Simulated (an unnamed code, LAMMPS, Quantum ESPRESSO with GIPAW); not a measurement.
# Si6B8CaO25: 11B MQMAS, from peak positions to sites

The model is a borosilicate glass of 40 atoms, Si6B8CaO25, relaxed by DFT; shifts by GIPAW (PBE, against BF3·OEt2), field gradients by PAW. The triple-quantum MAS spectrum is simulated at 16.4 T (224.1 MHz, spin 3/2), sheared, with both axes in ppm so that δ_F1 = δ_iso − (10/17) δ_QIS and the centre of gravity δ_F2 = δ_iso + δ_QIS.

```
ridge  atoms  δ_F1 (ppm)  δ_F2 (ppm)
    1      1       14.81        9.70
    2      1       13.05        8.20
    3      1       12.59        7.77
    4      1       12.28        8.27
    5      1       11.52        7.14
    6      1       11.34        6.73
    7      1       10.00        5.74
    8      1        9.51        5.61
```

Q: What are the isotropic shift and the quadrupolar product behind each ridge?

δ_iso = (17 δ_F1 + 10 δ_F2) / 27 and δ_QIS = (17/27)(δ_F2 − δ_F1) = −25000 (P_Q/ν0)² ppm, with P_Q = |C_Q| (1 + η²/3)^½.

```
ridge  δ_iso (ppm)  P_Q (MHz)  surroundings in the model  mean bond (Å)  bridge angle (°)
    1         12.9       2.54                       B[3]          1.379               136
    2         11.3       2.48                       B[3]          1.382               135
    3         10.8       2.47                       B[3]          1.372               140
    4         10.8       2.25                       B[3]          1.370               137
    5          9.9       2.35                       B[3]          1.376               142
    6          9.6       2.42                       B[3]          1.374               144
    7          8.4       2.32                       B[3]          1.373               148
    8          8.1       2.22                       B[3]          1.376               147
```

The last columns come from the model and can't be read from the spectrum alone. Over the 8 sites of class B[3], δ_iso falls with the mean bridging angle, by 0.30 ppm for each degree (correlation -0.91; few points, so a rough guide). The shares of structural units belong to this one small cell, cooled at 10 K/ps, and are not those of a real glass; strain and the lack of motion tend to raise C_Q of tetrahedral and modifier sites. The response used a single k-point, (¼, ¼, ¼). In tests on three oxide cells of about 25 atoms that left errors of 1 to 3.5 ppm on Si and Al, under 1 ppm on B, Li and H and 5 to 12 ppm on O (r.m.s., against a shifted 2×2×2 mesh); other nuclei were not tested. Spans missed by up to 10 ppm on Si and Al and by tens of ppm on O, so none are given for anions. The reference line of 11B has a scatter of 0.19 ppm.

Wall times in the study that this comes from, which may hold more runs than are used here (PBE, CaSi6B8O25, 40 atoms), on shared hosts:

| program | run | k-mesh | cutoff | hardware | wall time |
| --- | --- | --- | --- | --- | --- |
| unnamed code | SCF and fields at the nuclei | 2×2×2 | 420 eV | 4 threads of Arm Neoverse V2 | 18 s |

Each time is that of one step. Some steps read the files of earlier runs, which need not all be listed here.

[Logs are printed without paths, hosts, clocks, repeated set-up lines and the standing remarks that a program may print on its own settings, such as how far it seeks lower states.]

[Hosts, paths, dates, database ids (printed as entryN), source tags and the programs' standing remarks are cut or masked in the printed files.]

[Where a shifted k mesh is named, it is that of the shielding runs; field gradients and relaxations by the unnamed code can have run on the unshifted mesh.]

[This study's Quantum ESPRESSO runs used a patched development version (8.0dev).]
